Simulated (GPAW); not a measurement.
# Se K ELNES/XANES of zinc-blende (ZnSe)₁₋ₓ(BeSe)ₓ at x = 0.875 from DFT, part 2 of 3

Aim: the Se K edge in zinc-blende (ZnSe)₁₋ₓ(BeSe)ₓ at x = 0.875, one member of a composition series.

GPAW 26.7.0; X-ray absorption from dipole matrix elements to empty bands, plane-wave PAW LDA.

So far. Step 3 (The field without a hole): The mesh shows a gap of 2.44 eV. The excited electron is kept all the same, so that all members of the series, with or without a gap, are treated alike.

## Step 5: Spectrum with XCH, Se atom 2

The holes are 7.4 Å apart. In GPAW the data set carries the hole's charge, so charge=0 means a charged cell and charge=-1 a neutral one. The excited electron is kept in the cell, where it fills the lowest empty states and screens the hole. After the field has converged, empty bands are computed with the density fixed and the dipole matrix elements are summed.

The absorber has 4 Be at 2.25 Å (tetrahedral).

File xas.py:

```python
import numpy as np
from ase import Atoms
from ase.parallel import parprint, paropen
from gpaw import GPAW, PW, FermiDirac, Mixer, MixerDif, setup_paths
from gpaw.test import gen
setup_paths.insert(0, '.')
gen('Se', name='fch1s', xcname='LDA', corehole=(1, 0, 1), write_xml=True)
from gpaw.mpi import world
world.barrier()

atoms = Atoms('BeSeBeSeBeSeZnSeBeSeBeSeBeSeBeSe',
    cell=[[0, 5.205125, 5.205125],
     [5.205125, 0, 5.205125],
     [5.205125, 5.205125, 0]],
    scaled_positions=[[0.0009327, 0.9988607, 0.0006775],
     [0.1252496, 0.1254906, 0.1248037],
     [0.0013044, 0.9991435, 0.4996376],
     [0.1321858, 0.1051209, 0.6317135],
     [0.9981181, 0.5007386, 0.0003289],
     [0.1300402, 0.6302212, 0.1076853],
     [0.0003728, 0.4978815, 0.5006293],
     [0.1302208, 0.6304724, 0.6315033],
     [0.5000763, 0.0004325, 0.0002359],
     [0.6256946, 0.1256375, 0.1246567],
     [0.5008667, 0.0002677, 0.4996693],
     [0.6258622, 0.1250073, 0.6252791],
     [0.4987696, 0.5008458, 0.999492],
     [0.6232995, 0.6256851, 0.1256837],
     [0.4990409, 0.5003716, 0.5008412],
     [0.6071109, 0.6313096, 0.6304875]],
    pbc=True)
atoms.calc = calc = GPAW(legacy_gpaw=True, mode=PW(400, force_complex_dtype=True), xc='LDA', setups={1: 'fch1s'},
    kpts={'size': (3, 3, 3), 'gamma': True}, occupations=FermiDirac(0.04),
    charge=-1, mixer=Mixer(0.1, 5, 50), maxiter=150,
    convergence={'density': 0.0001, 'eigenstates': 1e-6}, txt='scf.txt')
energy = atoms.get_potential_energy() + calc.get_reference_energy()
ef = calc.get_fermi_level()
out = dict(energy=energy, fermi=ef, forces=atoms.get_forces().tolist())
parprint(f'all-electron energy {energy:.4f} eV, Fermi level {ef:.4f} eV')
ev = np.array([[calc.get_eigenvalues(k, s) for k in range(len(calc.get_ibz_k_points()))] for s in range(calc.get_number_of_spins())])
out['homo'], out['lumo'], out['counts'] = ev[ev < ef].max(), ev[ev > ef].min(), sorted(set((ev < ef).sum((0, 2)).tolist()))
out['filled'] = (ev[:, 0] < ef).sum(1).tolist()

from ase.units import Ha
from gpaw.xas import dipole_matrix_elements
nb = int(calc.get_number_of_electrons() / 2) + 145
top, nb = nb, nb + 8 + nb // 12
nscf = calc.fixed_density(kpts={'size': (4, 4, 4), 'gamma': True}, nbands=nb,
    convergence={'bands': top, 'eigenstates': 5e-3}, maxiter=60, txt='nscf.txt')
cell = atoms.cell.array
ops = [cell.T @ U.T @ np.linalg.inv(cell.T) for U in nscf.wfs.kd.symmetry.op_scc]
filled = [37]  # bands filled in the ground state, by spin
E = np.arange(-6, 30, 0.1)
fwhm = np.interp(E, [4, 25], [2.33, 3.5])
Y, X, zero, highest = 0, 0, 1e9, 1e9
for spin in range(nscf.get_number_of_spins()):
    wfs = nscf.wfs
    mine = wfs.bd.get_slice()  # this rank's bands
    A = dipole_matrix_elements(wfs.setups[1])
    eps = np.zeros((wfs.kd.nibzkpts, nb))
    d = np.zeros((3, A.shape[1], wfs.kd.nibzkpts, nb), complex)
    for kpt in wfs.kpt_u:
        if kpt.s == spin and 1 in kpt.P_ani:
            eps[kpt.k, mine] = kpt.eps_n * Ha
            d[:, :, kpt.k, mine] = (kpt.weight * wfs.nspins / 2) ** 0.5 * np.inner(A, kpt.P_ani[1])
    world.sum(eps)
    world.sum(d)
    T = np.einsum('amkn,bmkn->abkn', d, d.conj()).real
    T = sum(np.einsum('ai,ijkn,bj->abkn', R, T, R) for R in ops) / len(ops)
    empty = np.ones_like(eps, bool) & (np.arange(nb) >= filled[spin])
    zero, highest = min(zero, eps[empty].min()), min(highest, eps[:, top - 1].min())
    lines = [(eps, T, empty)] if spin == 0 else lines + [(eps, T, empty)]
for eps, T, empty in lines:
    f = np.einsum('aakn->akn', T).reshape(3, -1)
    x = eps.ravel() - zero
    w = np.interp(x, E, fwhm) / 2.35482
    g = np.exp(-0.5 * ((E[:, None] - x) / w) ** 2) / (w * (2 * np.pi) ** 0.5)
    Y = Y + (f * empty.ravel()) @ g.T
    X = X + (f * ~empty.ravel()) @ g.T
out.update(E=E.round(2).tolist(), xas=Y.tolist(), xes=X.tolist(), zero=zero, valid=highest - zero, nk=len(eps), nb=nb)
for i in range(0, len(E), 10):
    parprint(f'{E[i]:7.2f}', *(f'{v:10.3e}' for v in Y[:, i]))
import json
with paropen('out.json', 'w') as f:
    json.dump(out, f)
```

On the command line:

```bash
> OMP_NUM_THREADS=1 mpirun -n 4 gpaw python xas.py
```

Numbers of over 12 decimals in the logs are rounded to 6 here.

What it wrote:

```text
Input parameters:
  charge: -1
  convergence: {density: 0.0001,
                eigenstates: 1e-06}
  kpts: {gamma: True,
         size: (3, 3, 3)}
  maxiter: 150
  mixer: {backend: pulay,
          beta: 0.1,
          method: separate,
          nmaxold: 5,
          weight: 50}
  mode: {ecut: 400.0,
         force_complex_dtype: True,
         name: pw}
  occupations: {fixmagmom: False,
                name: fermi-dirac,
                width: 0.04}
  setups: {1: fch1s}

Initialize ...

[... PAW data sets ...]

Reference energy: -566996.427399  # eV

Spin-paired calculation

[... convergence settings ...]
Symmetries present (total): 1
  [... symmetry matrices ...]

27 k-points: 3 x 3 x 3 Monkhorst-Pack grid
14 k-points in the irreducible part of the Brillouin zone
       k-points in crystal coordinates                weights
   0:     0.00000000    0.00000000    0.00000000          1/27
   1:     0.00000000    0.00000000    0.33333333          2/27
   2:     0.00000000    0.33333333   -0.33333333          2/27
   3:     0.00000000    0.33333333    0.00000000          2/27
   4:     0.00000000    0.33333333    0.33333333          2/27
   5:     0.33333333   -0.33333333   -0.33333333          2/27
   6:     0.33333333   -0.33333333    0.00000000          2/27
   7:     0.33333333   -0.33333333    0.33333333          2/27
   8:     0.33333333    0.00000000   -0.33333333          2/27
   9:     0.33333333    0.00000000    0.00000000          2/27
          ...
  13:     0.33333333    0.33333333    0.33333333          2/27

Wave functions: Plane wave expansion
  Cutoff energy: 400.000 eV
  Number of coefficients (min, max): 5065, 5118
  Pulay-stress correction: 0.000000 eV/Ang^3 (de/decut=0.000000)
  Using FFTW library
  Wavefunction extrapolation:
    Improved wavefunction reuse through dual PAW basis

Occupation numbers: Fermi-Dirac:
  width: 0.0400  # eV

Eigensolver
   Davidson(niter=2)

Densities:
  Coarse grid: 35*35*35 grid
  Fine grid: 70*70*70 grid
  Total Charge: 0.000000

Density mixing:
  Method: separate
  Backend: pulay
  Linear mixing parameter: 0.1
  old densities: 5
  Width of damping distribution: 1.1
  Damping of long wavelength oscillations: 50

[... Hamiltonian set-up ...]
Number of atoms: 16
Number of atomic orbitals: 69
Number of bands in calculation: 49
Number of valence electrons: 75
Bands to converge: occupied

... initialized

Initializing position-dependent things.

Density initialized from atomic densities
Creating initial wave functions:
  49 bands from LCAO basis set

                 Be
                           Se
                               Be
                   Se  Be
                     Se
                            Be
             Se     Be    Se
                 Se
         Be          Zn
                   Se
           Se

Atomic positions and initial magnetic moments

Positions:
   0 Be     5.202721    0.008381    5.204050    ( 0.0000,  0.0000,  0.0000)
   1 Se     1.302813    1.301559    1.305134    ( 0.0000,  0.0000,  0.0000)
   2 Be     7.801343    2.607466    5.207456    ( 0.0000,  0.0000,  0.0000)
   3 Se     3.835315    3.976191    1.235211    ( 0.0000,  0.0000,  0.0000)
   4 Be     2.608119    5.197041    7.801736    ( 0.0000,  0.0000,  0.0000)
   5 Se     3.840896    1.237391    3.957256    ( 0.0000,  0.0000,  0.0000)
   6 Zn     5.197374    2.607779    2.593476    ( 0.0000,  0.0000,  0.0000)
[...]
13 Se     3.910969    3.898551    6.501121    ( 0.0000,  0.0000,  0.0000)
  14 Be     5.211438    5.204511    5.202067    ( 0.0000,  0.0000,  0.0000)
  15 Se     6.567812    6.441854    6.446134    ( 0.0000,  0.0000,  0.0000)

Unit cell:
           periodic     x           y           z      points  spacing
  1. axis:    yes    0.000000    5.205125    5.205125    35     0.1717
  2. axis:    yes    5.205125    0.000000    5.205125    35     0.1717
  3. axis:    yes    5.205125    5.205125    0.000000    35     0.1717

  Lengths:   7.361158   7.361158   7.361158
  Angles:   60.000000  60.000000  60.000000

Effective grid spacing dv^(1/3) = 0.1874

iter:   1   -87.207847
iter:   2   -86.524097   -1.02  -1.05
iter:   3   -85.132460   -1.14  -1.09
iter:   4   -85.086487   -2.25  -1.39
iter:   5   -85.061642   -1.95  -1.49
iter:   6   -85.003745   -2.66  -2.07
iter:   7   -84.996721   -3.04  -2.16
iter:   8   -84.993509c  -4.18  -2.44
iter:   9   -84.992260c  -4.02  -2.53
iter:  10   -84.991908c  -4.74  -2.97
iter:  11   -84.991866c  -5.61  -3.27
iter:  12   -84.991852c  -5.83  -3.39
iter:  13   -84.991829c  -5.99  -3.45
iter:  14   -84.991826c  -6.99c -3.70
iter:  15   -84.991822c  -7.22c -3.83
iter:  16   -84.991821c  -7.23c -4.14c

Converged after 16 iterations.

Dipole moment: (-35.633181, -33.104317, -33.027570) |e|*Ang

Energy contributions relative to reference atoms: (reference = -566996.427399)

Kinetic:       +124.099568
Potential:     -113.855706
External:        +0.000000
XC:             -94.451664
Entropy (-ST):   -0.024537
Local:           -0.771750
SIC:             +0.000000
--------------------------
Free energy:    -85.004089
Extrapolated:   -84.991821

Showing only first 2 kpts
 Kpt  Band  Eigenvalues  Occupancy
  0    35      4.64957    2.00000
  0    36      4.72001    2.00000
  0    37      6.79584    2.00000
  0    38      6.98399    2.00000

  1    35      4.39245    2.00000
  1    36      4.44492    2.00000
  1    37      7.53647    1.37345
[...]
Fermi level: 7.56786

No gap
No difference between direct/indirect transitions

Forces in eV/Ang:
  0 Be   -0.73677   -0.75785   -0.74423
  1 Se   -0.01293    0.00999    0.00282
  2 Be    0.75899    0.73961   -0.75402
  3 Se    0.02428   -0.03015    0.04996
  4 Be    0.73852   -0.74026    0.74560
  5 Se    0.01346    0.04409    0.00627
  6 Zn    0.03900   -0.02142   -0.01941
[...]
13 Se    0.00390   -0.02091   -0.01515
 14 Be   -0.01096    0.02266    0.01866
 15 Se   -0.00947    0.03604    0.01264
Scalar-relativistic atomic LDA calculation for Se (Selenium, Z=34)
Core hole in 1s state (1s occupation: 1.0)
600 radial gridpoints.
|------------------------------------------------|
|------------------------------------------------|
[... the atom generator's iteration count ...]

Energy contributions:
-------------------------
Kinetic:    +1992.176532
XC:           -74.936171
Potential:  -3877.301897
-------------------------
Total:      -1960.061536

state      eigenvalue         ekin         rmax
-----------------------------------------------
1s^1.0 :  -473.814066   594.491378        0.029
2s^2.0 :   -62.777713   119.273514        0.162
2p^6.0 :   -56.419235   117.661311        0.128
3s^2.0 :    -8.945456    28.579454        0.490
3p^6.0 :    -6.765340    26.386029        0.482
3d^10.0:    -2.900021    21.587394        0.429
4s^2.0 :    -1.105925     4.504829        1.414
4p^4.0 :    -0.649487     3.202895        1.619
-----------------------------------------------
(units: Bohr and Hartree)

Generating PAW setup
Kinetic energy of the core from tauc = 1992.701230
Cutoffs:
rc(s)=1.600
rc(p)=1.900
rc(d)=1.600
rc(vbar)=1.440
rc(comp)=1.600
rc(nct)=1.900

Kinetic energy of the core states: 1970.355293
Charge: 1.0
Core electrons: 27.0
Valence electrons: 6.0
Pseudo-core charge: 0.688517
Shape function alpha=3.906
Pseudo-electron charge 7.123653
state    eigenvalue         norm
--------------------------------
4s(2) :    -1.105925     1.147115
*s    :    -0.105925
4p(4) :    -0.649487     1.035227
*p    :     0.350513
*d    :     0.000000
--------------------------------

Diagonalizing with gridspacing h=0.050

state   all-electron     PAW
-------------------------------
4s:      -1.105925    -1.106630
4p:      -0.649487    -0.650084
*d:                   -0.134651
*f:                   -0.017877
-------------------------------
all-electron energy -567081.4192 eV, Fermi level 7.5679 eV
[...]
27.00  7.265e-08  7.266e-08  7.271e-08
  28.00  7.381e-08  7.380e-08  7.380e-08
  29.00  7.522e-08  7.513e-08  7.490e-08
```

Elapsed: 2.4 min, on 4 MPI ranks of AMD EPYC 7R13 (Zen 3), shared host; peak memory 0.57 GiB; 9.7 min of CPU time.

The Se K spectrum, Se atom 2, excited-electron core hole (neutral cell) (energy from the bottom of the conduction band, which holds the excited electron; intensity scaled to a mean of 1 over the first 20 eV):

```
E (eV)  intensity
  -2.0       0.00
  -1.5       0.01
  -1.0       0.02
  -0.5       0.05
   0.0       0.13
   0.5       0.27
   1.0       0.48
   1.5       0.76
   2.0       1.07
   2.5       1.38
   3.0       1.63
   3.5       1.78
   4.0       1.79
   4.5       1.68
   5.0       1.53
   5.5       1.44
   6.0       1.42
   6.5       1.41
   7.0       1.37
   7.5       1.30
   8.0       1.22
   8.5       1.17
   9.0       1.15
   9.5       1.13
  10.0       1.09
  10.5       1.04
  11.0       0.99
  11.5       0.97
  12.0       0.93
  12.5       0.87
  13.0       0.80
  13.5       0.71
  14.0       0.64
  14.5       0.60
  15.0       0.58
  15.5       0.59
  16.0       0.60
  16.5       0.63
  17.0       0.65
  17.5       0.68
  18.0       0.71
  18.5       0.74
  19.0       0.76
  19.5       0.76
  20.0       0.75
  20.5       0.74
  21.0       0.73
  21.5       0.73
  22.0       0.74
  22.5       0.75
  23.0       0.77
  23.5       0.77
  24.0       0.77
  24.5       0.76
  25.0       0.75
  25.5       0.74
  26.0       0.73
  26.5       0.73
```

Main maxima below 26 eV (height): 3.8 eV (1.80) and 23.6 eV (0.77). A K edge sees empty p states on the absorber.

The energy difference (zero at 12673 eV) isn't read as a photon energy: for so heavy an absorber the terms left out (the hole's spin, the functional's error) amount to tens of eV or more.

## Step 6: Reference energy of the cell

The absorbing element, whose data set is made anew, changes for the next run, so it gets a reference energy of its own.

File scf.py:

```python
import numpy as np
from ase import Atoms
from ase.parallel import parprint, paropen
from gpaw import GPAW, PW, FermiDirac, Mixer, MixerDif, setup_paths
from gpaw.test import gen
setup_paths.insert(0, '.')
gen('Zn', name='nch1s', xcname='LDA', corehole=(1, 0, 0), write_xml=True)
from gpaw.mpi import world
world.barrier()

atoms = Atoms('BeSeBeSeBeSeZnSeBeSeBeSeBeSeBeSe',
    cell=[[0, 5.205125, 5.205125],
     [5.205125, 0, 5.205125],
     [5.205125, 5.205125, 0]],
    scaled_positions=[[0.0009327, 0.9988607, 0.0006775],
     [0.1252496, 0.1254906, 0.1248037],
     [0.0013044, 0.9991435, 0.4996376],
     [0.1321858, 0.1051209, 0.6317135],
     [0.9981181, 0.5007386, 0.0003289],
     [0.1300402, 0.6302212, 0.1076853],
     [0.0003728, 0.4978815, 0.5006293],
     [0.1302208, 0.6304724, 0.6315033],
     [0.5000763, 0.0004325, 0.0002359],
     [0.6256946, 0.1256375, 0.1246567],
     [0.5008667, 0.0002677, 0.4996693],
     [0.6258622, 0.1250073, 0.6252791],
     [0.4987696, 0.5008458, 0.999492],
     [0.6232995, 0.6256851, 0.1256837],
     [0.4990409, 0.5003716, 0.5008412],
     [0.6071109, 0.6313096, 0.6304875]],
    pbc=True)
atoms.calc = calc = GPAW(legacy_gpaw=True, mode=PW(400, force_complex_dtype=True), xc='LDA', setups={6: 'nch1s'},
    kpts={'size': (3, 3, 3), 'gamma': True}, occupations=FermiDirac(0.02),
    charge=0, mixer=Mixer(0.1, 5, 50), maxiter=150,
    convergence={'density': 0.0001, 'eigenstates': 1e-6}, txt='scf.txt')
energy = atoms.get_potential_energy() + calc.get_reference_energy()
ef = calc.get_fermi_level()
out = dict(energy=energy, fermi=ef, forces=atoms.get_forces().tolist())
parprint(f'all-electron energy {energy:.4f} eV, Fermi level {ef:.4f} eV')
ev = np.array([[calc.get_eigenvalues(k, s) for k in range(len(calc.get_ibz_k_points()))] for s in range(calc.get_number_of_spins())])
out['homo'], out['lumo'], out['counts'] = ev[ev < ef].max(), ev[ev > ef].min(), sorted(set((ev < ef).sum((0, 2)).tolist()))
out['filled'] = (ev[:, 0] < ef).sum(1).tolist()
import json
with paropen('out.json', 'w') as f:
    json.dump(out, f)
```

On the command line:

```bash
> OMP_NUM_THREADS=1 mpirun -n 4 gpaw python scf.py
```

What it wrote:

```text
Input parameters:
  convergence: {density: 0.0001,
                eigenstates: 1e-06}
  kpts: {gamma: True,
         size: (3, 3, 3)}
  maxiter: 150
  mixer: {backend: pulay,
          beta: 0.1,
          method: separate,
          nmaxold: 5,
          weight: 50}
  mode: {ecut: 400.0,
         force_complex_dtype: True,
         name: pw}
  occupations: {fixmagmom: False,
                name: fermi-dirac,
[...]
*s    :     0.771506
4p(0) :    -0.045217     1.008310
*p    :     0.954783
3d(10):    -0.383140     0.154691
*d    :     0.616860
--------------------------------

Diagonalizing with gridspacing h=0.050

state   all-electron     PAW
-------------------------------
4s:      -0.228494    -0.228671
4p:      -0.045217    -0.045275
3d:      -0.383140    -0.383726
*f:                    0.072913
-------------------------------
all-electron energy -579754.5590 eV, Fermi level 5.6577 eV
[key lines of the parts left out:]
Converged after 16 iterations.
Dipole moment: (-34.540227, -32.026013, -31.948271) |e|*Ang
Free energy:    -76.949060
Fermi level: 5.65772
```

Elapsed: 32 s, on 4 MPI ranks; peak memory 0.29 GiB.

Reference energy: -579754.559 eV with the cores included.

(Part 2 of 3 ends here.)

[Banner, clock and machine lines of the logs are left out without a mark of their own.]

[Logs are printed without paths, hosts, clocks, repeated set-up lines and the standing remarks that a program may print on its own settings, such as how far it seeks lower states.]

[Hosts, paths, dates, database ids (printed as entryN), source tags and the programs' standing remarks are cut or masked in the printed files.]

[Lists of maxima count a maximum above −3 eV only where it reaches 4 % of the highest in the window and stands out from its surroundings by 2 % of it (1.5 % where it reaches 55 %); shoulders and weaker maxima are passed over, and of the rest the first, up to two pre-edge ones and the few strongest are named.]
